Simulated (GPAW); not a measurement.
Planning a run of GPAW 26.7.0 on TiS2 (2H monolayer). The input:

```python
import json
import numpy as np
from gpaw.mpi import world
from gpaw.response.g0w0 import G0W0

gw = G0W0('full.gpw',
    filename='gw',
    kpts=[0, 2, 6, 12],
    bands=(10, 14),
    ecut=24,
    nbands=35,
    truncation='2D',
    integrate_gamma='sphere',
    q0_correction=True,
    frequencies={'type': 'nonlinear', 'domega0': 0.15, 'omega2': 15.0},
    eta=0.1,
    nblocksmax=True)
gw.calculate()
res = {mode: {k: v for k, v in r.items() if k != 'sigma_eskwn'}
       for mode, r in gw.all_results.items()}

if world.rank == 0:
    with open('result.json', 'w') as f:
        json.dump(res, f, default=lambda x: x.tolist())
```

```sh
mpirun -n 4 gpaw python run.py
```

The stored states that it reads are on a 12×12×1 mesh. The cell holds 3 atoms: 1 Ti and 2 S. Its edges and angles: a = 3.255 Å, b = 3.255 Å, c = 14.400 Å, α = 90.0°, β = 90.0°, γ = 120.0°. Vacuum lies along c.

**Question.** How long will it take on 4 MPI ranks of Arm Neoverse V1, shared host, and how much memory?

It took 81 s; on shared hardware allow 40 s to 2.7 min. Peak host memory was 2 GiB.

The screening grows as filled bands × empty bands × pairs of k points, times the square of the screening basis for the matrix.

[Paths, hosts, dates, memory and timing lines, banners, echoed tables and standing remarks are left out of the program output.]

[Logs are printed without paths, hosts, clocks, repeated set-up lines and the standing remarks that a program may print on its own settings, such as how far it seeks lower states.]

[Runs of the session that timed out or met a known fault of the program may be left out.]

[Hosts, paths, dates, database ids (printed as entryN), source tags and the programs' standing remarks are cut or masked in the printed files.]
